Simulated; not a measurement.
# Amorphous C: valence band and core levels, part 2 of 7

How wide do site differences make the core lines of amorphous C?

DFT, PBEsol, plane-wave PAW, scalar-relativistic; PAW set soft_1.

So far: Set-up; Relaxation.

**3. Dynamics at 3500 K**

A short run with the thermostat set to 3500 K, starting from rest and too brief to equilibrate, lets the random network rearrange; the cutoff and mesh are cut down, since only a plausible structure is wanted. It starts from the last accepted geometry of the run before, which hadn't met its force target.

File input.yaml:

```yaml
crystal:
  lattice:
    - [6.5121219206, 0.0, 0.0]
    - [0.0, 6.5121219206, 0.0]
    - [0.0, 0.0, 6.5121219206]
  atoms:
    - { symbol: C, position: [0.30846981, 0.3405251, 0.7568616] }
    - { symbol: C, position: [0.20661852, 0.67518868, 0.69224886] }
    - { symbol: C, position: [0.17915328, -0.02661053, 0.26852553] }
    - { symbol: C, position: [0.55450067, 0.45427543, 0.1660144] }
    - { symbol: C, position: [0.34034206, 0.64342146, 0.50791187] }
    - { symbol: C, position: [0.68053947, 1.00721241, 0.78400805] }
    - { symbol: C, position: [0.45249383, 0.10524112, 0.45329357] }
    - { symbol: C, position: [0.299583, 0.92388043, 0.47832643] }
    - { symbol: C, position: [0.72800388, 0.10980108, 0.18159012] }
    - { symbol: C, position: [0.25806596, 0.90373508, 0.70562377] }
    - { symbol: C, position: [0.6718638, 0.56917393, 0.34594177] }
    - { symbol: C, position: [0.53338129, 0.65865782, 0.806636] }
    - { symbol: C, position: [0.98688263, 0.59187482, 0.66943725] }
    - { symbol: C, position: [0.32618016, 0.41495154, 0.20240745] }
    - { symbol: C, position: [0.49982925, 0.89102908, 0.78208087] }
    - { symbol: C, position: [0.10854342, 0.24841473, 0.75695297] }
    - { symbol: C, position: [0.08194149, 0.03320438, 0.75015518] }
    - { symbol: C, position: [0.02077787, 0.51012374, 0.44577759] }
    - { symbol: C, position: [0.57091499, 1.00403802, 0.28024337] }
    - { symbol: C, position: [-0.09131801, 0.35183018, 0.08414984] }
    - { symbol: C, position: [0.88378121, 0.48050559, 0.29502964] }
    - { symbol: C, position: [0.68696549, 0.24887234, 0.800327] }
    - { symbol: C, position: [0.95213696, 0.09605717, 0.14616465] }
    - { symbol: C, position: [0.53640918, 0.66048272, 0.05754284] }
    - { symbol: C, position: [0.89283679, 0.9047498, 0.79037387] }
    - { symbol: C, position: [0.68520968, 0.29252063, 0.0552829] }
    - { symbol: C, position: [0.93433647, 0.38498696, 0.81681594] }
    - { symbol: C, position: [0.27638917, 0.61813385, 0.05740387] }
    - { symbol: C, position: [0.55553828, 0.54463845, 0.56213659] }
    - { symbol: C, position: [0.60928543, 0.78142609, 0.23034934] }
    - { symbol: C, position: [0.50771239, 0.30233402, 0.63580751] }
    - { symbol: C, position: [0.32202177, 0.55584908, 0.84013676] }
    - { symbol: C, position: [1.00099585, 0.91865464, 0.99783513] }
    - { symbol: C, position: [0.23388982, 0.49738319, 0.38872122] }
    - { symbol: C, position: [0.34004508, 0.13602771, 0.24604284] }
    - { symbol: C, position: [0.1490442, 0.80376566, 0.10416835] }
kpoints:
  mp_grid: { grid: [1, 1, 1] }
scf:
  occupations: { method: fermi_dirac, width: 0.1 }
  n_extra_bands: 24
hamiltonian:
  xc: pbesol
  pseudopotentials: { kind: paw, paw: { folder: soft_1 }, xc_functional: pbe }
output:
  forces: true
basis:
  ecutwfc: 320
md:
  timestep: 1.5
  n_steps: 495
  ensemble: nvt_langevin
  temperature: 3500
  seed: 1
```

The run is started by

```
$ dft run input.yaml --threads 8 --pin off --max-ram 23552MiB --backend cpu --events-out ev --progress --plain --runs-dir out
```

Numbers of over 12 decimals in the logs are rounded to 6 here.

The program printed:

```text
Warning: md: disabling space-group detection — thermal motion breaks the input geometry's symmetry, so no spatial operation reduces the k-mesh or symmetrises the density; time reversal is kept, so that k and −k are solved as one point where they differ and the mesh holds both, and exact exchange and, on two spinor components, a DFT+U term hold to it where the run has them: on two components no moment then forms, and  [...]
[...]
Crystal: 36 atoms, lattice volume = 276.164 Å³
Basis set: ecut = 320 eV, 3695 PW (Γ), exchange–correlation on 80×80×80 points (8 copies of the dense FFT grid, shifted against one another)
Bands: 96, of which v1, the nominal top of the filled ones, is band 72 counted from 1 (71 counted from 0)
Symmetry: 1 space group operations
k-points: 1
[...]
SCF iter   1: F=—  HF=-8853.023541 eV  |F-HF|=—  |Δ(HF+E_count)|=         —  Δρ=1.11e-1  dr2=2.99e1  ethr=3.10e-3  ⟨swp⟩=6.0  Hψ=416  notcnv=0  defer=7
[...]
SCF iter  10: F=-8842.266600 eV  HF=-8842.266600 eV  |F-HF|=4.73e-9  |Δ(HF+E_count)|=   8.24e-8  Δρ=1.25e-6  dr2=5.00e-9  ethr=2.50e-11  ⟨swp⟩=4.0  Hψ=300  notcnv=0
SCF 1 converged in 10 iterations: F = -8842.266600 eV  dr2 = 5.00e-9
[...]
md step     0: t =     0.00 fs  T =     0.0 K  F+E_penalty+E_count = -8842.26660009 eV  E_kin = 0.000000 eV  (10 SCF iters)
[...]
SCF iter   7: F=-8842.279129 eV  HF=-8842.279129 eV  |F-HF|=2.62e-10  |Δ(HF+E_count)|=   2.07e-9  Δρ=2.05e-6  dr2=6.43e-9  ethr=2.50e-11  ⟨swp⟩=4.0  Hψ=301  notcnv=0
SCF 2 converged in 7 iterations: F = -8842.279129 eV  dr2 = 6.43e-9
md step     1: t =     1.50 fs  T =   104.5 K  F+E_penalty+E_count = -8842.27912924 eV  E_kin = 0.486110 eV  (7 SCF iters)
[...]
SCF iter   7: F=-8842.265575 eV  HF=-8842.265575 eV  |F-HF|=1.04e-9  |Δ(HF+E_count)|=   1.96e-9  Δρ=4.80e-6  dr2=3.27e-8  ethr=2.50e-11  ⟨swp⟩=3.0  Hψ=385  notcnv=0
SCF 3 converged in 7 iterations: F = -8842.265575 eV  dr2 = 3.27e-8
[...]
md step     2: t =     3.00 fs  T =   230.7 K  F+E_penalty+E_count = -8842.26557531 eV  E_kin = 1.073506 eV  (7 SCF iters)
[... from here on, the SCF cycles and remarks between the steps are left out ...]
md step     3: t =     4.50 fs  T =   277.8 K  F+E_penalty+E_count = -8842.16388121 eV  E_kin = 1.292814 eV  (8 SCF iters)
md step     4: t =     6.00 fs  T =   283.6 K  F+E_penalty+E_count = -8841.95802027 eV  E_kin = 1.319742 eV  (8 SCF iters)
md step     5: t =     7.50 fs  T =   402.5 K  F+E_penalty+E_count = -8841.65631757 eV  E_kin = 1.873109 eV  (7 SCF iters)
md step     6: t =     9.00 fs  T =   404.9 K  F+E_penalty+E_count = -8841.29782838 eV  E_kin = 1.884064 eV  (7 SCF iters)
md step     7: t =    10.50 fs  T =   430.2 K  F+E_penalty+E_count = -8840.99255700 eV  E_kin = 2.001849 eV  (7 SCF iters)
md step     8: t =    12.00 fs  T =   476.8 K  F+E_penalty+E_count = -8840.75580154 eV  E_kin = 2.218610 eV  (7 SCF iters)
md step     9: t =    13.50 fs  T =   496.0 K  F+E_penalty+E_count = -8840.55722708 eV  E_kin = 2.308298 eV  (8 SCF iters)
md step    10: t =    15.00 fs  T =   515.2 K  F+E_penalty+E_count = -8840.38366910 eV  E_kin = 2.397601 eV  (9 SCF iters)
md step    11: t =    16.50 fs  T =   568.2 K  F+E_penalty+E_count = -8840.20148165 eV  E_kin = 2.643918 eV  (7 SCF iters)
md step    12: t =    18.00 fs  T =   556.4 K  F+E_penalty+E_count = -8839.96577218 eV  E_kin = 2.589144 eV  (7 SCF iters)
md step    13: t =    19.50 fs  T =   563.3 K  F+E_penalty+E_count = -8839.70669014 eV  E_kin = 2.621457 eV  (7 SCF iters)
md step    14: t =    21.00 fs  T =   582.3 K  F+E_penalty+E_count = -8839.46308911 eV  E_kin = 2.709777 eV  (7 SCF iters)
md step    15: t =    22.50 fs  T =   726.0 K  F+E_penalty+E_count = -8839.28961237 eV  E_kin = 3.378366 eV  (8 SCF iters)
md step    16: t =    24.00 fs  T =   712.0 K  F+E_penalty+E_count = -8839.20774283 eV  E_kin = 3.313199 eV  (7 SCF iters)
md step    17: t =    25.50 fs  T =   818.4 K  F+E_penalty+E_count = -8839.20825312 eV  E_kin = 3.808344 eV  (7 SCF iters)
md step    18: t =    27.00 fs  T =   970.6 K  F+E_penalty+E_count = -8839.21714317 eV  E_kin = 4.516669 eV  (8 SCF iters)
md step    19: t =    28.50 fs  T =  1066.1 K  F+E_penalty+E_count = -8839.23879347 eV  E_kin = 4.960836 eV  (8 SCF iters)
md step    20: t =    30.00 fs  T =  1055.5 K  F+E_penalty+E_count = -8839.35086180 eV  E_kin = 4.911402 eV  (10 SCF iters)
md step    21: t =    31.50 fs  T =  1168.4 K  F+E_penalty+E_count = -8839.53487872 eV  E_kin = 5.437093 eV  (7 SCF iters)
md step    22: t =    33.00 fs  T =  1286.4 K  F+E_penalty+E_count = -8839.61069225 eV  E_kin = 5.986218 eV  (8 SCF iters)
md step    23: t =    34.50 fs  T =  1238.2 K  F+E_penalty+E_count = -8839.50152392 eV  E_kin = 5.761764 eV  (8 SCF iters)
md step    24: t =    36.00 fs  T =  1231.3 K  F+E_penalty+E_count = -8839.20260984 eV  E_kin = 5.729699 eV  (8 SCF iters)
md step    25: t =    37.50 fs  T =  1163.3 K  F+E_penalty+E_count = -8838.80956882 eV  E_kin = 5.413264 eV  (8 SCF iters)
md step    26: t =    39.00 fs  T =  1151.0 K  F+E_penalty+E_count = -8838.50444874 eV  E_kin = 5.355888 eV  (8 SCF iters)
md step    27: t =    40.50 fs  T =  1225.2 K  F+E_penalty+E_count = -8838.34421564 eV  E_kin = 5.701459 eV  (8 SCF iters)
md step    28: t =    42.00 fs  T =  1217.5 K  F+E_penalty+E_count = -8838.22603728 eV  E_kin = 5.665662 eV  (7 SCF iters)
md step    29: t =    43.50 fs  T =  1231.5 K  F+E_penalty+E_count = -8838.05709046 eV  E_kin = 5.730403 eV  (7 SCF iters)
md step    30: t =    45.00 fs  T =  1188.3 K  F+E_penalty+E_count = -8837.90737012 eV  E_kin = 5.529781 eV  (9 SCF iters)
md step    31: t =    46.50 fs  T =  1233.6 K  F+E_penalty+E_count = -8837.89834848 eV  E_kin = 5.740189 eV  (7 SCF iters)
md step    32: t =    48.00 fs  T =  1237.7 K  F+E_penalty+E_count = -8838.04191668 eV  E_kin = 5.759305 eV  (7 SCF iters)
md step    33: t =    49.50 fs  T =  1334.5 K  F+E_penalty+E_count = -8838.14973289 eV  E_kin = 6.209797 eV  (7 SCF iters)
md step    34: t =    51.00 fs  T =  1454.9 K  F+E_penalty+E_count = -8838.20204970 eV  E_kin = 6.770327 eV  (7 SCF iters)
md step    35: t =    52.50 fs  T =  1613.7 K  F+E_penalty+E_count = -8838.22921177 eV  E_kin = 7.508942 eV  (7 SCF iters)
md step    36: t =    54.00 fs  T =  1625.7 K  F+E_penalty+E_count = -8838.14139701 eV  E_kin = 7.564779 eV  (8 SCF iters)
md step    37: t =    55.50 fs  T =  1789.8 K  F+E_penalty+E_count = -8837.83192510 eV  E_kin = 8.328424 eV  (8 SCF iters)
md step    38: t =    57.00 fs  T =  1659.5 K  F+E_penalty+E_count = -8837.12153056 eV  E_kin = 7.722318 eV  (8 SCF iters)
md step    39: t =    58.50 fs  T =  1498.0 K  F+E_penalty+E_count = -8836.29487581 eV  E_kin = 6.970690 eV  (8 SCF iters)
[...]
md step    55: t =    82.50 fs  T =  1988.4 K  F+E_penalty+E_count = -8835.71823887 eV  E_kin = 9.252599 eV  (8 SCF iters)
md step    56: t =    84.00 fs  T =  1884.1 K  F+E_penalty+E_count = -8835.54821606 eV  E_kin = 8.767595 eV  (8 SCF iters)
md step    57: t =    85.50 fs  T =  2132.3 K  F+E_penalty+E_count = -8835.66634255 eV  E_kin = 9.922157 eV  (8 SCF iters)
md step    58: t =    87.00 fs  T =  2123.0 K  F+E_penalty+E_count = -8835.93554348 eV  E_kin = 9.878998 eV  (8 SCF iters)
md step    59: t =    88.50 fs  T =  2071.3 K  F+E_penalty+E_count = -8836.24623814 eV  E_kin = 9.638685 eV  (8 SCF iters)
md step    60: t =    90.00 fs  T =  2294.7 K  F+E_penalty+E_count = -8836.53326371 eV  E_kin = 10.678022 eV  (10 SCF iters)
md step    61: t =    91.50 fs  T =  2312.7 K  F+E_penalty+E_count = -8836.64593189 eV  E_kin = 10.761983 eV  (8 SCF iters)
md step    62: t =    93.00 fs  T =  2198.9 K  F+E_penalty+E_count = -8836.45632069 eV  E_kin = 10.232417 eV  (8 SCF iters)
md step    63: t =    94.50 fs  T =  2064.4 K  F+E_penalty+E_count = -8836.09862262 eV  E_kin = 9.606585 eV  (9 SCF iters)
md step    64: t =    96.00 fs  T =  2292.9 K  F+E_penalty+E_count = -8836.14573906 eV  E_kin = 10.669523 eV  (8 SCF iters)
md step    65: t =    97.50 fs  T =  2490.0 K  F+E_penalty+E_count = -8836.84703375 eV  E_kin = 11.587092 eV  (9 SCF iters)
SCF iter   1: F=—  HF=-8838.019253 eV  |F-HF|=—  |Δ(HF+E_count)|=         —  Δρ=2.92e-3  dr2=2.17e-2  ethr=1.07e-4  ⟨swp⟩=4.0  Hψ=292  notcnv=0  defer=7
[...]
SCF iter   9: F=-8838.013382 eV  HF=-8838.013382 eV  |F-HF|=9.88e-9  |Δ(HF+E_count)|=   1.08e-8  Δρ=2.08e-6  dr2=1.40e-8  ethr=2.50e-11  ⟨swp⟩=4.0  Hψ=299  notcnv=0
SCF 67 converged in 9 iterations: F = -8838.013382 eV  dr2 = 1.40e-8
md step    66: t =    99.00 fs  T =  2686.1 K  F+E_penalty+E_count = -8838.01338172 eV  E_kin = 12.499299 eV  (9 SCF iters)
SCF iter   1: F=—  HF=-8839.256998 eV  |F-HF|=—  |Δ(HF+E_count)|=         —  Δρ=3.26e-3  dr2=2.61e-2  ethr=1.51e-4  ⟨swp⟩=4.0  Hψ=262  notcnv=0  defer=7
[...]
SCF iter   8: F=-8839.248205 eV  HF=-8839.248205 eV  |F-HF|=2.50e-8  |Δ(HF+E_count)|=   1.89e-8  Δρ=2.91e-6  dr2=3.20e-8  ethr=2.50e-11  ⟨swp⟩=4.0  Hψ=301  notcnv=0
SCF 68 converged in 8 iterations: F = -8839.248205 eV  dr2 = 3.20e-8
[...]
```

The job ended after 3.3 min (8 threads of Arm Neoverse V2, shared host; peak memory 0.33 GiB).

In the SCF lines HF is the Harris–Foulkes energy and dr2 the Hartree energy of the density residual, in eV; the loop may stop once dr2 is under the threshold and the program's other checks hold. Hψ counts applications of the Hamiltonian.

Rows from the run:

```tsv
time (fs)	T (K)	potential (meV/atom)
0.0	0	0.0
49.5	1334	114.4
99.0	2686	118.1
148.5	2576	270.3
198.0	3387	271.7
247.5	3679	265.6
297.0	4138	246.1
346.5	3474	230.1
396.0	3200	302.2
445.5	3905	103.9
495.0	3860	53.7
544.5	3559	231.8
594.0	3868	253.1
643.5	3407	176.7
693.0	2715	156.4
742.5	2872	251.2
```

Mean square displacement at the end: C 1.2 Å².

Positions (Å) and forces (eV/Å) at 742.5 fs:

```xyz
36
Lattice="6.512 0.000 0.000 0.000 6.512 0.000 0.000 0.000 6.512" Properties=species:S:1:pos:R:3:forces:R:3 pbc="T T T"
C     1.941    2.941    6.105   -0.416   -5.080   -1.094
C     0.218    5.050    5.032   -8.816   -1.321    0.897
C     0.242    1.456    1.559   -4.526   -0.374   -0.532
C     2.471    2.020    0.757    1.487    0.981   -3.087
C     0.637    5.125    3.674    5.982   -0.482   -2.245
C     3.833    7.008    4.463   -6.372   -1.416   -2.137
C     2.041    0.265    2.594    4.076    0.697    1.388
C     1.327    6.348    3.952    4.585    1.309   -9.591
C     4.310    2.131    2.779    0.049   -4.262   -4.572
C     0.987    7.260    4.922   -0.917    2.050    1.618
C     3.037    4.316    2.844   -5.985    8.950    1.206
C     2.298    5.214    5.994    1.898    5.853    2.931
C     5.715    4.084    4.697   -4.526   -2.072    4.950
C     1.760    2.500    3.535   -2.036    1.529    0.888
C     2.416    6.353    4.937    1.233    0.318    4.258
C     1.270    2.142    4.736    0.438   -3.010    2.181
C    -0.306    0.209    5.528    6.143   -1.075   -0.921
C    -0.882    3.648    3.228   -0.758    0.476   -1.019
C     3.362    7.576    3.312    2.293    1.747   -0.788
C    -1.864    4.412    0.751    3.776   -1.056   -3.187
C     4.040    3.564    2.875   10.788   -6.059   -2.580
C     5.046    1.948    6.157   -3.362    4.137    3.239
C     6.009    2.116    2.502   -4.252    0.351    1.948
C     3.549    5.370    0.828   -0.315    3.468   -1.144
C     4.936    7.294    5.249   -4.518   -0.588    0.506
C     3.989    1.610    0.870   -2.832    1.488   -3.186
C     4.803    3.663    5.898    3.277   -2.280   -1.546
C    -0.147    4.943    1.050   -0.466   -2.757   -1.413
C     2.020    3.989    3.780   -1.222   -1.187    1.077
C     2.923    5.617    2.259    0.568   -2.405   -4.816
C     2.143    4.035    5.318    3.679   -2.899   -0.714
C     0.832    4.924    6.337   -0.349    0.358    2.827
C     4.368    6.800    6.748    1.645    0.126    4.229
C     0.026    4.540    2.375   -0.585    2.586    4.629
C     1.635    1.319    1.575    0.610    0.724    1.658
C    -0.565    7.255    0.327   -0.274    1.178    4.140
```

From the last frames. Table of pair distribution g(r), C–C by r; read off at these points:

```tsv
r (Å)	pair distribution g(r), C–C
0.03	0
0.20	0
0.31	0
0.48	0
0.66	0
0.83	0
0.94	0
1.11	0
1.28	0.317
1.45	2.89
1.57	2.03
1.74	0.690
1.91	0.306
2.02	0.145
2.19	0.464
2.36	0.878
2.54	1.56
2.59	1.68
2.65	1.67
2.82	1.09
2.99	1.02
3.11	0.872
3.28	0.645
3.45	0.876
3.62	1.43
3.73	1.16
3.90	1.05
4.07	0.744
4.25	0.945
4.36	1.05
4.53	0.921
```

Beyond half the shortest lattice vector, 3.3 Å, g(r) counts periodic images.

This step gave:

- free energy: -8833.2236 eV
- energy at zero smearing: -8833.1925 eV
- smearing term TS: 0.06220 eV
- Fermi energy: 8.856 eV
- gap by band count: 0.6808 eV
- symmetry operations: 1

(Part 2 of 7 ends here.)

[Logs are printed without paths, hosts, clocks, repeated set-up lines and the standing remarks that a program may print on its own settings, such as how far it seeks lower states.]

[Hosts, paths, dates, database ids (printed as entryN), source tags and the programs' standing remarks are cut or masked in the printed files.]

[Maps of the electrostatic potential energy from the program leave out the sawtooth potential of an applied field or a dipole correction, so their vacuum need not be flat; work functions include it.]
